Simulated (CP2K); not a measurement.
# Inner-shell spectrum of 2-methylpyrrole, part 2 of 3

Wanted: line positions and strengths at the C K edge of 2-methylpyrrole.

CP2K 2026.2; core excitations of 2-methylpyrrole by linear-response TDDFT with core-valence separation.

So far. Step 2 (Relaxing the start structure): The optimisation converged. Bond lengths (Å): C1–C2 1.494, C2–C3 1.387, C2–N6 1.382, C3–C4 1.427, C4–C5 1.382, C5–N6 1.383, C–H 1.084 to 1.101, N–H 1.013.

## (3) C K edge, PBEh(45%), aug-cc-pVDZ (continued)

Level of this step: core excitations by linear-response TDDFT with core-valence separation, all-electron GAPW, PBEh(45%) (CP2K).

201 basis functions. The leading line of an atom is its first one with 35 % of the strongest within 2.5 eV of its lowest line over the strength cut. The first lines with a strength over 0.0015, states within 0.01 eV together:

```
                     atom  energy (eV)  states  strength, one atom
 C1 (bonded to C and 3 H)       283.82       1              0.0049
                                284.26       1              0.0139
                                284.64       1              0.0183
                                284.99       1              0.0037
                                285.30       1              0.0048
                                285.52       1              0.0029
                                286.30       1              0.0054
 C2 (bonded to 2 C and N)       282.84       1              0.0542
                                285.54       1              0.0023
                                286.18       1              0.0033
                                286.29       1              0.0020
                                287.04       1              0.0039
                                287.25       1              0.0034
                                287.78       1              0.0088
 C3 (bonded to 2 C and H)       282.33       1              0.0471
                                283.67       1              0.0056
                                284.11       1              0.0046
                                284.21       1              0.0047
                                284.85       1              0.0022
                                284.90       1              0.0020
                                285.70       1              0.0017
 C4 (bonded to 2 C and H)       282.20       1              0.0489
                                283.75       1              0.0065
                                284.25       1              0.0026
                                284.31       1              0.0041
                                285.37       1              0.0029
                                285.73       1              0.0022
                                286.34       1              0.0078
C5 (bonded to C, N and H)       282.67       1              0.0514
                                284.36       1              0.0096
                                285.18       1              0.0028
                                286.15       2              0.0049
                                286.35       1              0.0026
                                286.98       1              0.0031
                                287.08       1              0.0081
```

On this uncorrected scale the thresholds (GW2X ionisation energy less its shift, from the run below) lie at C1 286.0, C2 286.6, C3 285.2, C4 285.3 and C5 286.3 eV; lines above them are discretised continuum.

Broadened with Gaussians of full width 0.5 eV, alike atoms added (oscillator strength per eV; rows of zeros left out):

| E (eV) | sum | C1 | C2 | C3 |
| --- | --- | --- | --- | --- |
| 281.75 | 0.011 | 0.000 | 0.000 | 0.002 |
| 282.00 | 0.085 | 0.000 | 0.000 | 0.027 |
| 282.25 | 0.189 | 0.000 | 0.002 | 0.083 |
| 282.50 | 0.197 | 0.000 | 0.028 | 0.064 |
| 282.75 | 0.198 | 0.000 | 0.093 | 0.012 |
| 283.00 | 0.106 | 0.000 | 0.077 | 0.001 |
| 283.25 | 0.021 | 0.000 | 0.016 | 0.002 |
| 283.50 | 0.018 | 0.003 | 0.001 | 0.008 |
| 283.75 | 0.036 | 0.010 | 0.000 | 0.013 |
| 284.00 | 0.051 | 0.019 | 0.000 | 0.016 |
| 284.25 | 0.079 | 0.033 | 0.000 | 0.016 |
| 284.50 | 0.071 | 0.042 | 0.000 | 0.007 |
| 284.75 | 0.050 | 0.036 | 0.001 | 0.007 |
| 285.00 | 0.034 | 0.019 | 0.001 | 0.007 |
| 285.25 | 0.032 | 0.015 | 0.002 | 0.003 |
| 285.50 | 0.030 | 0.012 | 0.005 | 0.004 |
| 285.75 | 0.029 | 0.005 | 0.006 | 0.009 |
| 286.00 | 0.045 | 0.007 | 0.008 | 0.014 |
| 286.25 | 0.072 | 0.018 | 0.012 | 0.014 |
| 286.50 | 0.065 | 0.023 | 0.007 | 0.012 |
| 286.75 | 0.062 | 0.026 | 0.005 | 0.010 |
| 287.00 | 0.097 | 0.040 | 0.011 | 0.010 |
| 287.25 | 0.117 | 0.053 | 0.013 | 0.017 |
| 287.50 | 0.100 | 0.042 | 0.013 | 0.020 |
| 287.75 | 0.064 | 0.012 | 0.022 | 0.013 |
| 288.00 | 0.061 | 0.006 | 0.021 | 0.012 |
| 288.25 | 0.089 | 0.016 | 0.025 | 0.006 |
| 288.50 | 0.111 | 0.027 | 0.029 | 0.002 |
| 288.75 | 0.118 | 0.034 | 0.022 | 0.009 |
| 289.00 | 0.101 | 0.022 | 0.018 | 0.020 |

## (4) GW2X correction, C K edge

Changed: GW2X switched on. The orbitals of the earlier run with this functional and basis are copied in, so most of the SCF is skipped.

Contents of run.inp:

```
&GLOBAL
  PROJECT mol
  RUN_TYPE ENERGY
  PRINT_LEVEL LOW
  PREFERRED_DIAG_LIBRARY SCALAPACK
&END GLOBAL
&FORCE_EVAL
  &DFT
    BASIS_SET_FILE_NAME EMSL_BASIS_SETS
    POTENTIAL_FILE_NAME POTENTIAL
    AUTO_BASIS RI_XAS MEDIUM
    CHARGE 0
    &MGRID
      CUTOFF 300
      REL_CUTOFF 50
      NGRIDS 5
    &END MGRID
    &QS
      METHOD GAPW
    &END QS
    &POISSON
      PERIODIC NONE
      PSOLVER WAVELET
    &END POISSON
    &SCF
      SCF_GUESS RESTART
      EPS_SCF 1.0E-07
      MAX_SCF 60
    &END SCF
    &XC
      &XC_FUNCTIONAL
        &HYB_GGA_XC_PBEH
          _BETA 0.45
        &END HYB_GGA_XC_PBEH
      &END XC_FUNCTIONAL
      &HF
        FRACTION 0.45
        &MEMORY
          MAX_MEMORY 4800
        &END MEMORY
      &END HF
    &END XC
    &XAS_TDP
      &DONOR_STATES
        DEFINE_EXCITED BY_INDEX
        ATOM_LIST 1 2 3 4 5
        STATE_TYPES 1s 1s 1s 1s 1s
        N_SEARCH 6
        LOCALIZE
      &END DONOR_STATES
      TAMM_DANCOFF T
      N_EXCITED 30
      GRID C 150 200
      &KERNEL
        RI_REGION 3
        &XC_FUNCTIONAL
          &HYB_GGA_XC_PBEH
            _BETA 0.45
          &END HYB_GGA_XC_PBEH
        &END XC_FUNCTIONAL
        &EXACT_EXCHANGE
          FRACTION 0.45
        &END EXACT_EXCHANGE
      &END KERNEL
      &GW2X
      &END GW2X
    &END XAS_TDP
    &LOCALIZE
    &END LOCALIZE
  &END DFT
  &SUBSYS
    &CELL
      ABC 13 13 13
      PERIODIC NONE
    &END CELL
    &TOPOLOGY
      &CENTER_COORDINATES
      &END CENTER_COORDINATES
    &END TOPOLOGY
    &COORD
      C     1.651343   -0.481259    0.895840
      C     0.405330   -0.137476    0.147331
      C     0.040272   -0.363052   -1.171511
      C    -1.269558    0.169738   -1.366131
      C    -1.678539    0.710357   -0.161777
      N    -0.654493    0.516427    0.746558
      H     2.163678    0.412102    1.286147
      H     2.352001   -0.998689    0.229907
      H     1.453316   -1.148097    1.749844
      H     0.655884   -0.863988   -1.911644
      H    -1.847368    0.161019   -2.284156
      H    -2.595913    1.210894    0.124824
      H    -0.675951    0.812023    1.714767
    &END COORD
    &KIND C
      BASIS_SET aug-cc-pVDZ
      POTENTIAL ALL
    &END KIND
    &KIND N
      BASIS_SET aug-cc-pVDZ
      POTENTIAL ALL
    &END KIND
    &KIND H
      BASIS_SET aug-cc-pVDZ
      POTENTIAL ALL
    &END KIND
  &END SUBSYS
&END FORCE_EVAL
```

The run is started by

```
$ OMP_NUM_THREADS=2 cp2k.psmp -i run.inp -o run.out
```

Numbers of over 12 decimals in the logs are rounded to 6 here.

The program printed:

```text
 [... SCF ...]
 Total energy:                                              -249.250691
 [...]
  # Start of calculations for donor state of type 1s for atom   3 of kind C
    The following localized MO(s) have been associated with the donor state(s)
    based on the overlap with the components of a minimal STO basis:
                                             Spin   MO index     overlap(sum)
                                                1          6          0.97784
    The next best overlap for spin 1 is 0.00000 for MO with index    1
    Mulliken population analysis retricted to the associated MO(s) yields:
                                                  Spin  MO index     charge
                                                     1         6      0.976
    - GW2X correction for donor MO with spin  1 and MO index    6:
                             iteration                convergence (eV)
                                     1                       11.310787
                                     2                        1.999056
                                     3                        0.025272
                                     4                        0.000004
      Final GW2X shift for this donor MO (eV):   5.766061
    Calculations done:
    First singlet XAS excitation energy (eV):                288.094437
    Ionization potentials for XPS (GW2X):                    291.007929
  # Start of calculations for donor state of type 1s for atom   4 of kind C
    The following localized MO(s) have been associated with the donor state(s)
    based on the overlap with the components of a minimal STO basis:
                                             Spin   MO index     overlap(sum)
                                                1          5          0.98078
    The next best overlap for spin 1 is 0.00000 for MO with index    1
    Mulliken population analysis retricted to the associated MO(s) yields:
                                                  Spin  MO index     charge
                                                     1         5      0.979
    - GW2X correction for donor MO with spin  1 and MO index    5:
                             iteration                convergence (eV)
[...]
Final GW2X shift for this donor MO (eV):   5.803722
    Calculations done:
    First singlet XAS excitation energy (eV):                288.008977
    Ionization potentials for XPS (GW2X):                    291.118617
  # Computing the RI 3-center Exchange integrals for batch    2(/   3) of 1 atoms of kind: C
  # Start of calculations for donor state of type 1s for atom   5 of kind C
    The following localized MO(s) have been associated with the donor state(s)
    based on the overlap with the components of a minimal STO basis:
                                             Spin   MO index     overlap(sum)
[...]
The next best overlap for spin 1 is 0.00000 for MO with index    1
    Mulliken population analysis retricted to the associated MO(s) yields:
                                                  Spin  MO index     charge
[...]
- GW2X correction for donor MO with spin  1 and MO index    3:
                             iteration                convergence (eV)
[...]
Final GW2X shift for this donor MO (eV):   5.651864
    Calculations done:
    First singlet XAS excitation energy (eV):                288.318425
    Ionization potentials for XPS (GW2X):                    291.958835
  # Computing the RI 3-center Exchange integrals for batch    3(/   3) of 2 atoms of kind: C
  # Start of calculations for donor state of type 1s for atom   1 of kind C
    The following localized MO(s) have been associated with the donor state(s)
    based on the overlap with the components of a minimal STO basis:
                                             Spin   MO index     overlap(sum)
[...]
The next best overlap for spin 1 is 0.00000 for MO with index    1
    Mulliken population analysis retricted to the associated MO(s) yields:
                                                  Spin  MO index     charge
[...]
- GW2X correction for donor MO with spin  1 and MO index    4:
                             iteration                convergence (eV)
[...]
Final GW2X shift for this donor MO (eV):   6.348384
    Calculations done:
    First singlet XAS excitation energy (eV):                290.172885
    Ionization potentials for XPS (GW2X):                    292.302175
  # Start of calculations for donor state of type 1s for atom   2 of kind C
    The following localized MO(s) have been associated with the donor state(s)
    based on the overlap with the components of a minimal STO basis:
                                             Spin   MO index     overlap(sum)
                                                1          2          0.98702
    The next best overlap for spin 1 is 0.00000 for MO with index    1
    Mulliken population analysis retricted to the associated MO(s) yields:
                                                  Spin  MO index     charge
                                                     1         2      0.986
    - GW2X correction for donor MO with spin  1 and MO index    2:
                             iteration                convergence (eV)
[...]
3                        0.033448
                                     4                        0.000006
      Final GW2X shift for this donor MO (eV):   5.363946
    Calculations done:
    First singlet XAS excitation energy (eV):                288.205842
    Ionization potentials for XPS (GW2X):                    291.925541
  !===========================================================================!
  !     End of TDDFPT driven X-rays absorption spectroscopy calculations      !
  !===========================================================================!
 ENERGY| Total FORCE_EVAL ( QS ) energy [hartree]           -247.867515
```

Wall time 45 s (2 threads of Arm Neoverse V2, shared host); peak memory 2.2 GiB; 80 s of CPU time.

The closing ENERGY line (-247.868 Ha) differs from the SCF total energy (-249.251 Ha); it is printed after the GW2X step and isn't used here.

Against PBEh(45%) in aug-cc-pVDZ, the leading lines move by +6.35 eV (C1, to 290.61), +5.37 eV (C2, to 288.21), +5.76 eV (C3, to 288.09), +5.81 eV (C4, to 288.01) and +5.65 eV (C5, to 288.32).

```
atom  GW2X shift (eV)  core ionisation energy (eV)  leading line (eV)  term value (eV)
  C1             6.35                       292.30             290.61             1.69
  C2             5.36                       291.93             288.21             3.72
  C3             5.77                       291.01             288.09             2.92
  C4             5.80                       291.12             288.01             3.11
  C5             5.65                       291.96             288.32             3.64
```

## (5) Another basis, C K edge

Changed: basis from aug-cc-pVDZ to pc-2.

Contents of run.inp:

```
&GLOBAL
  PROJECT mol
  RUN_TYPE ENERGY
  PRINT_LEVEL LOW
  PREFERRED_DIAG_LIBRARY SCALAPACK
&END GLOBAL
&FORCE_EVAL
  &DFT
    BASIS_SET_FILE_NAME EMSL_BASIS_SETS
    POTENTIAL_FILE_NAME POTENTIAL
    AUTO_BASIS RI_XAS MEDIUM
    CHARGE 0
    &MGRID
      CUTOFF 300
      REL_CUTOFF 50
      NGRIDS 5
    &END MGRID
    &QS
      METHOD GAPW
    &END QS
    &POISSON
      PERIODIC NONE
      PSOLVER WAVELET
    &END POISSON
    &SCF
      SCF_GUESS ATOMIC
      EPS_SCF 1.0E-07
      MAX_SCF 60
    &END SCF
    &XC
      &XC_FUNCTIONAL
        &HYB_GGA_XC_PBEH
          _BETA 0.45
        &END HYB_GGA_XC_PBEH
      &END XC_FUNCTIONAL
      &HF
        FRACTION 0.45
        &MEMORY
          MAX_MEMORY 4800
        &END MEMORY
      &END HF
    &END XC
    &XAS_TDP
      &DONOR_STATES
        DEFINE_EXCITED BY_INDEX
        ATOM_LIST 1 2 3 4 5
        STATE_TYPES 1s 1s 1s 1s 1s
        N_SEARCH 6
        LOCALIZE
      &END DONOR_STATES
      TAMM_DANCOFF T
      N_EXCITED 30
      GRID C 150 200
      &KERNEL
        RI_REGION 3
        &XC_FUNCTIONAL
          &HYB_GGA_XC_PBEH
            _BETA 0.45
          &END HYB_GGA_XC_PBEH
        &END XC_FUNCTIONAL
        &EXACT_EXCHANGE
          FRACTION 0.45
        &END EXACT_EXCHANGE
      &END KERNEL
    &END XAS_TDP
    &LOCALIZE
    &END LOCALIZE
  &END DFT
  &SUBSYS
    &CELL
      ABC 13 13 13
      PERIODIC NONE
    &END CELL
    &TOPOLOGY
      &CENTER_COORDINATES
      &END CENTER_COORDINATES
    &END TOPOLOGY
    &COORD
      C     1.651343   -0.481259    0.895840
      C     0.405330   -0.137476    0.147331
      C     0.040272   -0.363052   -1.171511
      C    -1.269558    0.169738   -1.366131
      C    -1.678539    0.710357   -0.161777
      N    -0.654493    0.516427    0.746558
      H     2.163678    0.412102    1.286147
      H     2.352001   -0.998689    0.229907
      H     1.453316   -1.148097    1.749844
      H     0.655884   -0.863988   -1.911644
      H    -1.847368    0.161019   -2.284156
      H    -2.595913    1.210894    0.124824
      H    -0.675951    0.812023    1.714767
    &END COORD
    &KIND C
      BASIS_SET pc-2
      POTENTIAL ALL
    &END KIND
    &KIND N
      BASIS_SET pc-2
      POTENTIAL ALL
    &END KIND
    &KIND H
      BASIS_SET pc-2
      POTENTIAL ALL
    &END KIND
  &END SUBSYS
&END FORCE_EVAL
```

The program printed:

```text
 [... SCF ...]
 Total energy:                                              -249.309605
 [...]
  # Start of calculations for donor state of type 1s for atom   3 of kind C
    The following localized MO(s) have been associated with the donor state(s)
    based on the overlap with the components of a minimal STO basis:
                                             Spin   MO index     overlap(sum)
                                                1          6          0.99877
[...]
Mulliken population analysis retricted to the associated MO(s) yields:
                                                  Spin  MO index     charge
                                                     1         2      0.999
    Calculations done:
    First singlet XAS excitation energy (eV):                282.571073
  !===========================================================================!
  !     End of TDDFPT driven X-rays absorption spectroscopy calculations      !
  !===========================================================================!
 ENERGY| Total FORCE_EVAL ( QS ) energy [hartree]           -249.309605
```

Elapsed: 2.3 min, on 2 threads; peak memory 3.7 GiB.

(Continued in part 3 of 3.)

[Banner, clock and machine lines of the logs are left out without a mark of their own.]

[Logs are printed without paths, hosts, clocks, repeated set-up lines and the standing remarks that a program may print on its own settings, such as how far it seeks lower states.]

[Hosts, paths, dates, database ids (printed as entryN), source tags and the programs' standing remarks are cut or masked in the printed files.]
